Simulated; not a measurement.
**Simulated STM of Pb(221)**

What would an STM show on Pb(221) at several biases?

Main program and level: unnamed code; plane-wave DFT, PBE-D3(BJ), built-in PAW, in the first sound run; inputs show where later runs differ.

## Step 1: The starting structure

The cell holds 11 atoms: 11 Pb. Its edges and angles: a = 3.500 Å, b = 10.501 Å, c = 25.250 Å, α = 90.0°, β = 90.0°, γ = 90.0°. Vacuum lies along c.

## Step 2: Relaxing the slab

The structure is relaxed first, because levels and dipoles at a surface follow the positions of the outer atoms.

File input.yaml:

```yaml
crystal:
  lattice:
    - [3.50017857, 0.0, 0.0]
    - [0.0, 10.5005357, 0.0]
    - [0.0, 0.0, 25.25]
  atoms:
    - { symbol: Pb, position: [0.5, 0.83333333, 0.3366336634] }
    - { symbol: Pb, position: [0.0, 0.11111111, 0.3693069307] }
    - { symbol: Pb, position: [0.5, 0.38888889, 0.401980198] }
    - { symbol: Pb, position: [0.0, 0.66666667, 0.4346534653] }
    - { symbol: Pb, position: [0.5, 0.94444444, 0.4673267327] }
    - { symbol: Pb, position: [0.0, 0.22222222, 0.5] }
    - { symbol: Pb, position: [0.5, 0.5, 0.5326732673] }
    - { symbol: Pb, position: [0.0, 0.77777778, 0.5653465347] }
    - { symbol: Pb, position: [0.5, 0.05555556, 0.598019802] }
    - { symbol: Pb, position: [0.0, 0.33333333, 0.6306930693] }
    - { symbol: Pb, position: [0.5, 0.61111111, 0.6633663366] }
kpoints:
  mp_grid: { grid: [8, 3, 1] }
hamiltonian:
  xc: pbe
  dispersion: d3bj
scf:
  occupations: { method: fermi_dirac, width: 0.1 }
  convergence: { dr2_threshold: 1.0e-08 }
efield:
  axis: 3
  dipole_correction: true
  ramp_position: 0.97
  ramp_width: 0.06
relax:
  f_tol: 0.015
  max_steps: 90
  constraints: [{ sites: [0, 1, 2] }]
output:
  write_potential: true
  write_density: true
  volumetric_format: npy
```

The run is started by

```bash
$ dft run input.yaml --threads 4 --pin off --max-ram 6144MiB --backend cpu --events-out ev --progress --plain --runs-dir out
```

Numbers of over 12 decimals in the logs are rounded to 6 here.

What it wrote:

```text
Engine: dft, x86_64-unknown-linux-gnu
Pseudopotentials: kind: paw
Pseudopotential: Pb, paw, valence charge 14, recommended cutoff 420 eV (normal), Pb.paw
Functional definition: PBE
  parameter kappa = 0.804
  parameter beta = 0.066725
  exchange = pbe_x(kappa = kappa, mu = beta*pi^2/3)
  correlation = pbe_c(beta = beta)
Crystal: 11 atoms, lattice volume = 928.032 Å³
Basis set: ecut = 420 eV, 18097 PW (Γ), exchange–correlation on 48×144×360 points (8 copies of the dense FFT grid, shifted against one another)
Bands: 93, of which v1, the nominal top of the filled ones, is band 77 counted from 1 (76 counted from 0)
Symmetry: 2 space group operations
k-points: 10 of 24 (time reversal used)
Non-local potential: Pb, projectors of the file, l = 0: 2, l = 1: 2, l = 2: 2, l = 3: 2
PAW form: soft (Blöchl's): semilocal exchange-correlation on the pseudo side does not see the compensation charge
PAW one-centre angular grid: Pb, 590 points (default); XC on 64 Gauss nodes
Initial density: superposition of atomic densities (neutral atoms: chi_scale 0, normalization atom), corrected by the library's trained network
Initial wavefunctions: pseudopotential atomic-orbital guess
Functional: x = pbe(κ = 0.804, μ = 0.219515), c = pbe(β = 0.066725)
SCF iter   1: F=—  HF=-130972.305161 eV  |F-HF|=—  |Δ(HF+E_count)|=         —  Δρ=1.06e-3  dr2=2.77e-2  ethr=1.77e-3  p=0.000 e·Å  D=2.17e-10 V/Å  ΔV_dip=-0.00 eV  dr2_dipole=9.47e-8  V_vac-E_F(+/−)=3.65/3.65 eV  ⟨swp⟩=8.3  Hψ=3860  notcnv=0
efield: sawtooth ramp at fractional position 0.9700 (set: `efield.ramp_position`, or a place that a band, a saddle search or an elastic batch's reference lends), width 0.0600; the density the first Hamiltonian is built on has a dipole p = 0.000 e·Å; the dipole correction subtracts the counter field D = 2.17e-10 V/Å, which shifts the + side's vacuum level by -0.00 eV against the − side's; the planar-averaged density in the ramp window peaks in size at 8.4e-6 e/Å³
preconditioner: auto → LDOS  [metal: Δε(μ)=0.101 eV  Ē_g=15.609 eV  σ=0.100 eV  W_gap=0.24  n_scr=120 (ndim 8)  ℏωp=15.1 eV  f_vac=0.576  D(μ)=6.77/eV (n_scr^D=22)  β→1.0]
SCF iter   2: F=—  HF=-130972.307301 eV  |F-HF|=—  |Δ(HF+E_count)|=   2.14e-3  Δρ=4.22e-4  dr2=2.43e-3  ethr=1.80e-5  p=0.000 e·Å  D=6.29e-8 V/Å  ΔV_dip=-0.00 eV  dr2_dipole=8.90e-8  V_vac-E_F(+/−)=3.71/3.71 eV  ⟨swp⟩=2.5  Hψ=1962  notcnv=0  defer=9
SCF iter   3: F=—  HF=-130972.307761 eV  |F-HF|=—  |Δ(HF+E_count)|=   4.60e-4  Δρ=2.34e-4  dr2=7.07e-4  ethr=1.58e-6  p=-0.000 e·Å  D=-1.51e-7 V/Å  ΔV_dip=0.00 eV  dr2_dipole=1.27e-9  V_vac-E_F(+/−)=3.72/3.72 eV  ⟨swp⟩=2.0  Hψ=1745  notcnv=0  defer=9
SCF iter   4: F=—  HF=-130972.307610 eV  |F-HF|=—  |Δ(HF+E_count)|=   1.50e-4  Δρ=5.61e-5  dr2=5.32e-5  ethr=4.59e-7  p=0.000 e·Å  D=5.55e-8 V/Å  ΔV_dip=-0.00 eV  dr2_dipole=1.80e-10  V_vac-E_F(+/−)=3.72/3.72 eV  ⟨swp⟩=2.0  Hψ=1688  notcnv=0  defer=9
SCF iter   5: F=—  HF=-130972.307552 eV  |F-HF|=—  |Δ(HF+E_count)|=   5.80e-5  Δρ=2.13e-5  dr2=8.11e-6  ethr=3.45e-8  p=-0.000 e·Å  D=-1.02e-8 V/Å  ΔV_dip=0.00 eV  dr2_dipole=8.01e-11  V_vac-E_F(+/−)=3.72/3.72 eV  ⟨swp⟩=2.7  Hψ=1752  notcnv=0  defer=9
SCF iter   6: F=—  HF=-130972.307651 eV  |F-HF|=—  |Δ(HF+E_count)|=   9.89e-5  Δρ=5.23e-6  dr2=4.39e-7  ethr=5.27e-9  p=0.000 e·Å  D=2.36e-9 V/Å  ΔV_dip=-0.00 eV  dr2_dipole=2.75e-11  V_vac-E_F(+/−)=3.72/3.72 eV  ⟨swp⟩=2.0  Hψ=1711  notcnv=0  defer=9
SCF iter   7: F=—  HF=-130972.307651 eV  |F-HF|=—  |Δ(HF+E_count)|=   9.62e-8  Δρ=1.37e-6  dr2=3.47e-8  ethr=2.85e-10  p=-0.000 e·Å  D=-3.81e-8 V/Å  ΔV_dip=0.00 eV  dr2_dipole=2.26e-13  V_vac-E_F(+/−)=3.72/3.72 eV  ⟨swp⟩=2.0  Hψ=1685  notcnv=0  defer=9
SCF iter   8: F=-130972.307651 eV  HF=-130972.307651 eV  |F-HF|=6.98e-10  |Δ(HF+E_count)|=   2.37e-8  Δρ=6.22e-7  dr2=6.50e-9  ethr=6.49e-12  p=-0.000 e·Å  D=-1.33e-8 V/Å  ΔV_dip=0.00 eV  dr2_dipole=3.79e-14  V_vac-E_F(+/−)=3.72/3.72 eV  ⟨swp⟩=10.4  Hψ=6585  notcnv=0
SCF 1 converged in 8 iterations: F = -130972.307651 eV  dr2 = 6.50e-9
  greatest PAW one-centre occupation: 0.979 electrons in one spin orbital (limit 2), on the Pb atom at site 10 (counted from 0), in its partial waves of l = 2
relax step   1: F+E_penalty+E_count = -130972.30765144 eV  Δ(F+E_penalty+E_count) = +0.000e0 eV  max|allowed force component| = 2.027e-1 eV/Å  Δτ_max = 0.0000 Å  (8 SCF iters, accepted)
Initial density: handed on by an earlier stage of this run
Initial wavefunctions: those handed on with the density
iter 1 solved again at ethr=6.11e-6 eV; its pass at ethr=3.10e-3 eV (dr2=9.40e-3 eV) is discarded
SCF iter   1: F=—  HF=-130972.348918 eV  |F-HF|=—  |Δ(HF+E_count)|=         —  Δρ=7.23e-4  dr2=8.90e-3  ethr=6.11e-6  p=0.000 e·Å  D=1.39e-8 V/Å  ΔV_dip=-0.00 eV  dr2_dipole=6.57e-4  V_vac-E_F(+/−)=3.73/3.73 eV  ⟨swp⟩=2.1  Hψ=3262  notcnv=0  defer=11
efield: sawtooth ramp at fractional position 0.9700 (set: `efield.ramp_position`, or a place that a band, a saddle search or an elastic batch's reference lends), width 0.0600; the density the first Hamiltonian is built on has a dipole p = 0.000 e·Å; the dipole correction subtracts the counter field D = 1.39e-8 V/Å, which shifts the + side's vacuum level by -0.00 eV against the − side's; the planar-averaged density in the ramp window peaks in size at 3.1e-7 e/Å³
preconditioner: auto → LDOS  [metal: Δε(μ)=0.078 eV  Ē_g=15.639 eV  σ=0.100 eV  W_gap=0.19  n_scr=120 (ndim 8)  ℏωp=15.1 eV  f_vac=0.580  D(μ)=6.42/eV (n_scr^D=22)  β→1.0]
SCF iter   2: F=—  HF=-130972.348182 eV  |F-HF|=—  |Δ(HF+E_count)|=   7.36e-4  Δρ=2.93e-4  dr2=3.06e-3  ethr=5.78e-6  p=-0.001 e·Å  D=-2.37e-4 V/Å  ΔV_dip=0.01 eV  dr2_dipole=8.39e-4  V_vac-E_F(+/−)=3.74/3.73 eV  ⟨swp⟩=2.5  Hψ=1610  notcnv=0  defer=11
SCF iter   3: F=—  HF=-130972.348068 eV  |F-HF|=—  |Δ(HF+E_count)|=   1.14e-4  Δρ=1.56e-4  dr2=4.19e-4  ethr=1.99e-6  p=-0.001 e·Å  D=-2.07e-4 V/Å  ΔV_dip=0.01 eV  dr2_dipole=7.90e-6  V_vac-E_F(+/−)=3.74/3.73 eV  ⟨swp⟩=2.0  Hψ=1688  notcnv=0  defer=11
SCF iter   4: F=—  HF=-130972.347973 eV  |F-HF|=—  |Δ(HF+E_count)|=   9.50e-5  Δρ=3.83e-5  dr2=2.21e-5  ethr=2.72e-7  p=-0.001 e·Å  D=-1.50e-4 V/Å  ΔV_dip=0.00 eV  dr2_dipole=1.86e-7  V_vac-E_F(+/−)=3.73/3.73 eV  ⟨swp⟩=2.0  Hψ=1634  notcnv=0  defer=11
SCF iter   5: F=—  HF=-130972.347929 eV  |F-HF|=—  |Δ(HF+E_count)|=   4.43e-5  Δρ=1.41e-5  dr2=4.43e-6  ethr=1.43e-8  p=-0.001 e·Å  D=-1.65e-4 V/Å  ΔV_dip=0.00 eV  dr2_dipole=4.26e-7  V_vac-E_F(+/−)=3.73/3.73 eV  ⟨swp⟩=2.2  Hψ=1681  notcnv=0  defer=11
[...]
SCF iter   5: F=—  HF=-130972.359910 eV  |F-HF|=—  |Δ(HF+E_count)|=   7.55e-5  Δρ=7.17e-6  dr2=1.21e-6  ethr=4.11e-9  p=-0.003 e·Å  D=-4.99e-4 V/Å  ΔV_dip=0.01 eV  dr2_dipole=1.99e-7  V_vac-E_F(+/−)=3.74/3.73 eV  ⟨swp⟩=2.4  Hψ=1726  notcnv=0  defer=13
SCF iter   6: F=—  HF=-130972.359910 eV  |F-HF|=—  |Δ(HF+E_count)|=   6.40e-8  Δρ=1.84e-6  dr2=6.64e-8  ethr=7.87e-10  p=-0.003 e·Å  D=-4.95e-4 V/Å  ΔV_dip=0.01 eV  dr2_dipole=5.15e-9  V_vac-E_F(+/−)=3.74/3.73 eV  ⟨swp⟩=2.2  Hψ=1700  notcnv=0  defer=13
SCF iter   7: F=-130972.359910 eV  HF=-130972.359910 eV  |F-HF|=5.50e-9  |Δ(HF+E_count)|=   3.42e-8  Δρ=6.02e-7  dr2=7.93e-9  ethr=6.49e-12  p=-0.003 e·Å  D=-4.93e-4 V/Å  ΔV_dip=0.01 eV  dr2_dipole=4.15e-10  V_vac-E_F(+/−)=3.74/3.73 eV  ⟨swp⟩=10.2  Hψ=6732  notcnv=0
SCF 3 converged in 7 iterations: F = -130972.359910 eV  dr2 = 7.93e-9
relax step   3: F+E_penalty+E_count = -130972.35990982 eV  Δ(F+E_penalty+E_count) = -1.187e-2 eV  max|allowed force component| = 3.630e-2 eV/Å  Δτ_max = 0.0824 Å  (7 SCF iters, accepted)
[...]
relax step   4: F+E_penalty+E_count = -130972.36043756 eV  Δ(F+E_penalty+E_count) = -5.277e-4 eV  max|allowed force component| = 4.869e-2 eV/Å  Δτ_max = 0.0358 Å  (7 SCF iters, accepted)
SCF iter   1: F=—  HF=-130972.361295 eV  |F-HF|=—  |Δ(HF+E_count)|=         —  Δρ=1.10e-4  dr2=2.96e-4  ethr=1.40e-6  p=-0.003 e·Å  D=-6.71e-4 V/Å  ΔV_dip=0.02 eV  dr2_dipole=1.95e-5  V_vac-E_F(+/−)=3.75/3.73 eV  ⟨swp⟩=3.3  Hψ=2259  notcnv=0  defer=15
efield: sawtooth ramp at fractional position 0.9700 (set: `efield.ramp_position`, or a place that a band, a saddle search or an elastic batch's reference lends), width 0.0600; the density the first Hamiltonian is built on has a dipole p = -0.003 e·Å; the dipole correction subtracts the counter field D = -6.71e-4 V/Å, which shifts the + side's vacuum level by +0.02 eV against the − side's; the planar-averaged density in the ramp window peaks in size at 3.3e-7 e/Å³
preconditioner: auto → LDOS  [metal: Δε(μ)=0.043 eV  Ē_g=15.651 eV  σ=0.100 eV  W_gap=0.11  n_scr=120 (ndim 8)  ℏωp=15.1 eV  f_vac=0.582  D(μ)=6.10/eV (n_scr^D=22)  β→1.0]
SCF iter   2: F=—  HF=-130972.361259 eV  |F-HF|=—  |Δ(HF+E_count)|=   3.66e-5  Δρ=3.38e-5  dr2=2.81e-5  ethr=1.92e-7  p=-0.003 e·Å  D=-5.01e-4 V/Å  ΔV_dip=0.01 eV  dr2_dipole=6.11e-6  V_vac-E_F(+/−)=3.74/3.73 eV  ⟨swp⟩=2.2  Hψ=1418  notcnv=0  defer=15
SCF iter   3: F=—  HF=-130972.361233 eV  |F-HF|=—  |Δ(HF+E_count)|=   2.62e-5  Δρ=1.95e-5  dr2=6.34e-6  ethr=1.83e-8  p=-0.003 e·Å  D=-5.13e-4 V/Å  ΔV_dip=0.01 eV  dr2_dipole=2.40e-7  V_vac-E_F(+/−)=3.74/3.73 eV  ⟨swp⟩=2.0  Hψ=1696  notcnv=0  defer=15
SCF iter   4: F=—  HF=-130972.361338 eV  |F-HF|=—  |Δ(HF+E_count)|=   1.05e-4  Δρ=4.57e-6  dr2=3.91e-7  ethr=4.12e-9  p=-0.003 e·Å  D=-5.26e-4 V/Å  ΔV_dip=0.01 eV  dr2_dipole=3.51e-8  V_vac-E_F(+/−)=3.74/3.73 eV  ⟨swp⟩=2.1  Hψ=1690  notcnv=0  defer=15
SCF iter   5: F=—  HF=-130972.361338 eV  |F-HF|=—  |Δ(HF+E_count)|=   1.56e-7  Δρ=1.73e-6  dr2=5.14e-8  ethr=2.54e-10  p=-0.003 e·Å  D=-5.26e-4 V/Å  ΔV_dip=0.01 eV  dr2_dipole=6.94e-9  V_vac-E_F(+/−)=3.74/3.73 eV  ⟨swp⟩=2.1  Hψ=1680  notcnv=0  defer=15
SCF iter   6: F=-130972.361338 eV  HF=-130972.361338 eV  |F-HF|=3.16e-9  |Δ(HF+E_count)|=   2.36e-8  Δρ=3.68e-7  dr2=2.45e-9  ethr=6.49e-12  p=-0.003 e·Å  D=-5.27e-4 V/Å  ΔV_dip=0.01 eV  dr2_dipole=1.32e-10  V_vac-E_F(+/−)=3.74/3.73 eV  ⟨swp⟩=10.0  Hψ=6541  notcnv=0
SCF 5 converged in 6 iterations: F = -130972.361338 eV  dr2 = 2.45e-9
relax step   5: F+E_penalty+E_count = -130972.36133770 eV  Δ(F+E_penalty+E_count) = -9.001e-4 eV  max|allowed force component| = 7.960e-3 eV/Å  Δτ_max = 0.0189 Å  (6 SCF iters, accepted)
NSCF: frozen V_eff on 10 k-points
the band table was solved once a step of the walk had ended and its energy, with any forces and stress, was formed, with the checks that follow a solve (4592 applications of the Hamiltonian). They found nothing against the state; the energy, forces and stress were not computed again (output.eigenvalues in the input reference)
WARN: The output density's exchange-correlation potential varies sharply where the density is thin. Do not read a vacuum level from v_tot or v_xc, or from such a field of the output density. On a cell that repeats whose density bears no net charge and no dipole along the vacuum's axis use v_es (v_loc + v_h of the components); under efield.dipole_correction with no amplitude use v_es + v_field, which holds any externa [...]
SCF converged after 6 iterations
Free energy (F): -130972.361338 eV
Harris-Foulkes:  -130972.361338 eV  (|F-HF|=3.16e-9)
Internal energy: -130972.155325 eV  (E = F + TS)
E sigma→0 (E₀):  -130972.258331 eV
Entropy (-TS):   -0.206013 eV (-18.728 meV/atom)
Fermi energy:    1.555185 eV
Dipole field:    D = -0.000534 V/Å  (p = -0.002741 e·Å, saw-weighted, corrected)
Work function:   Φ+ = 3.7433 eV   Φ− = 3.7298 eV
Levels:          The Fermi level and band energies are counted from a zero that moves with the ramp; work functions are not
--- Per-component energies (eV) ---
  E_band       = -1846.071499
  E_kinetic    = 3173.729246
  E_local      = -113799.439615  (includes V_loc(G=0)·N_el)
  E_nonlocal   = 3844.692635
  E_hartree    = 55034.678864
  E_xc         = -2424.733987
  E_vxc        = -1452.071874  (∫ρ·V_xc dr)
  E_paw        = -114461.199633  (= ΣΔE_a)
  E_vpaw       = -3682.338866  (= ΣTr[D̂ρ^β])
  E_aug_tail   = 0.000532  (compensation charges beyond the density's cutoff)
  E_efield     = 0.000001  (sawtooth field / dipole correction)
  E_vefield    = -0.004865  (∫n·V_field dr)
  E_ewald      = 37663.322488
  E_disp       = -3.205855  (pairwise vdW)
  E_smearing   = -0.206013  (= −TS)
  E_closure    = 0.000000  (closes the sum)
  Σ components = -130972.361338   (vs F -130972.361338, Δ=0.00e0)
--- Forces (eV/Å), atoms counted from 1 ---
  atom   1  Pb     0.00000000     0.14439197     0.03543025
  atom   2  Pb     0.00000000    -0.09665151    -0.05462580
  atom   3  Pb     0.00000000    -0.05068390     0.02680720
  atom   4  Pb     0.00000000     0.00092724    -0.00795968
  atom   5  Pb     0.00000000    -0.00028247     0.00026685
  atom   6  Pb     0.00000000    -0.00060590     0.00203280
  atom   7  Pb     0.00000000     0.00268644     0.00467609
  atom   8  Pb     0.00000000    -0.00190706     0.00200407
  atom   9  Pb     0.00000000     0.00097398     0.00230761
  atom  10  Pb     0.00000000     0.00085573    -0.00693472
  atom  11  Pb     0.00000000     0.00029615    -0.00400361
  max |Σ_I F_I| component: 1.04e-6 eV/Å
--- Band table (eV; the first three rows and the last of 10) ---
  k-point 0: bands = [... 73 lower, 1.3556, 1.4648, 1.7586, 2.4754, 3.2488, 3.4334, 3.5283, 3.9955, ... 12 higher]
  k-point 1: bands = [... 73 lower, 0.9939, 1.3236, 1.7552, 2.4718, 2.7603, 3.0308, 3.3296, 3.8792, ... 12 higher]
  k-point 2: bands = [... 73 lower, 1.4572, 1.5472, 1.7531, 2.4165, 2.5370, 2.7329, 2.9928, 3.2770, ... 12 higher]
  k-point 9: bands = [... 73 lower, -0.7577, -0.1206, -0.1122, -0.0556, 1.0153, 1.3773, 2.2048, 2.4005, ... 12 higher]
--- Relaxed structure (5 steps of the walk, 5 accepted, 0 SCFs on fresh bases) ---
  F+E_penalty+E_count = -130972.36133770 eV   max|allowed force component| = 7.960e-3 eV/Å
  atoms:
    - { symbol: Pb, position: [0.5, 0.833333, 0.336634] }
    - { symbol: Pb, position: [0.0, 0.111111, 0.3693069307] }
    - { symbol: Pb, position: [0.5, 0.388889, 0.401980198] }
    - { symbol: Pb, position: [0.0, 0.664569, 0.430219] }
    - { symbol: Pb, position: [0.5, 0.941110, 0.463625] }
    - { symbol: Pb, position: [0.0, 0.225505, 0.497343] }
    - { symbol: Pb, position: [0.5, 0.505030, 0.531556] }
    - { symbol: Pb, position: [0.0, 0.782192, 0.566910] }
    - { symbol: Pb, position: [0.5, 0.062444, 0.590945] }
    - { symbol: Pb, position: [0.0, 0.338368, 0.628548] }
    - { symbol: Pb, position: [0.5, 0.602546, 0.657174] }
```

The job ended after 68 s (4 threads of Intel Xeon Platinum 8488C (Sapphire Rapids), shared host; peak memory 2.1 GiB; 4.5 min of CPU time).

Relaxation path:

```
step  energy less that of the first step (eV)  largest force component (eV/Å)
   1                                   0.0000                          0.2027
   2                                  -0.0404                          0.0785
   3                                  -0.0523                          0.0363
   4                                  -0.0528                          0.0487
   5                                  -0.0537                          0.0080
```

The run keeps the 2 symmetry operations that it works with, so distortions that break them were not tested.

The atoms that moved most (Å):

```
atom     dx      dy      dz  length
 Pb9  0.000   0.072  -0.179   0.193
Pb11  0.000  -0.090  -0.156   0.180
 Pb4  0.000  -0.022  -0.112   0.114
 Pb5  0.000  -0.035  -0.093   0.100
Pb10  0.000   0.053  -0.054   0.076
 Pb6  0.000   0.034  -0.067   0.075
 Pb8  0.000   0.046   0.039   0.061
 Pb7  0.000   0.053  -0.028   0.060
```

This step gave:

```yaml
energy_at_zero_smearing: -130972.2583 eV
work_function_upper_face: 3.743 eV
dipole_along_the_normal: -0.002741 e·Å
```

The relaxation took 5 steps and lowered the energy by 0.054 eV; the largest force on the free atoms ends at 0.0080 eV/Å.

The work function of the upper face is 3.74 eV.

(Continued in part 2 of 3.)

[Logs are printed without paths, hosts, clocks, repeated set-up lines and the standing remarks that a program may print on its own settings, such as how far it seeks lower states.]

[Hosts, paths, dates, database ids (printed as entryN), source tags and the programs' standing remarks are cut or masked in the printed files.]
